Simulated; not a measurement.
Entries from a set of simulations; values are calculated unless marked as measured.

### BP (model cell, started as NiAs type): the cell at rest

The structure is hexagonal, space group P6_3/mmc (No. 194). The conventional cell has a = 3.066 Å, b = 3.066 Å, c = 5.077 Å, α = 90.00°, β = 90.00°, γ = 120.00°. Nearest to B lie 6 P at 2.18 Å. Nearest to P lie 6 B at 2.18 Å. Farther neighbours are not listed.

| Item | Value |
| --- | --- |
| method | DFT PBE, scalar-relativistic, plane waves, PAW; PAW set soft_1 |
| program | unnamed code |
| settings of one run | cutoff 420 eV, 15×15×8 k-mesh, Methfessel-Paxton occupations, smearing width 0.2 eV, PAW set soft 1 |
| cost | 3 runs, 13 s in all on 4 threads of Arm Neoverse V1, shared host (the runs of this entry) |
| notes | The structure was built from a prototype and need not be the compound’s stable phase. The starting cell was built on a prototype and not taken from a measurement, so the phase need not exist. |
| space group after relaxation (within 0.01 Å) | P6_3/mmc |
| lattice constant a | 3.066 Å |
| lattice constant b | 3.066 Å |
| lattice constant c | 5.077 Å |
| volume per atom | 10.3 Å³ |

The forces vanish by symmetry and the pressure is -0.006 GPa, within the tolerances set. The cell now holds 10.33 Å³/atom. The relaxation keeps the symmetry of its start, so it says nothing on stability against lower symmetry.

[Hosts, paths, dates, database ids (printed as entryN), source tags and the programs' standing remarks are cut or masked in the printed files.]
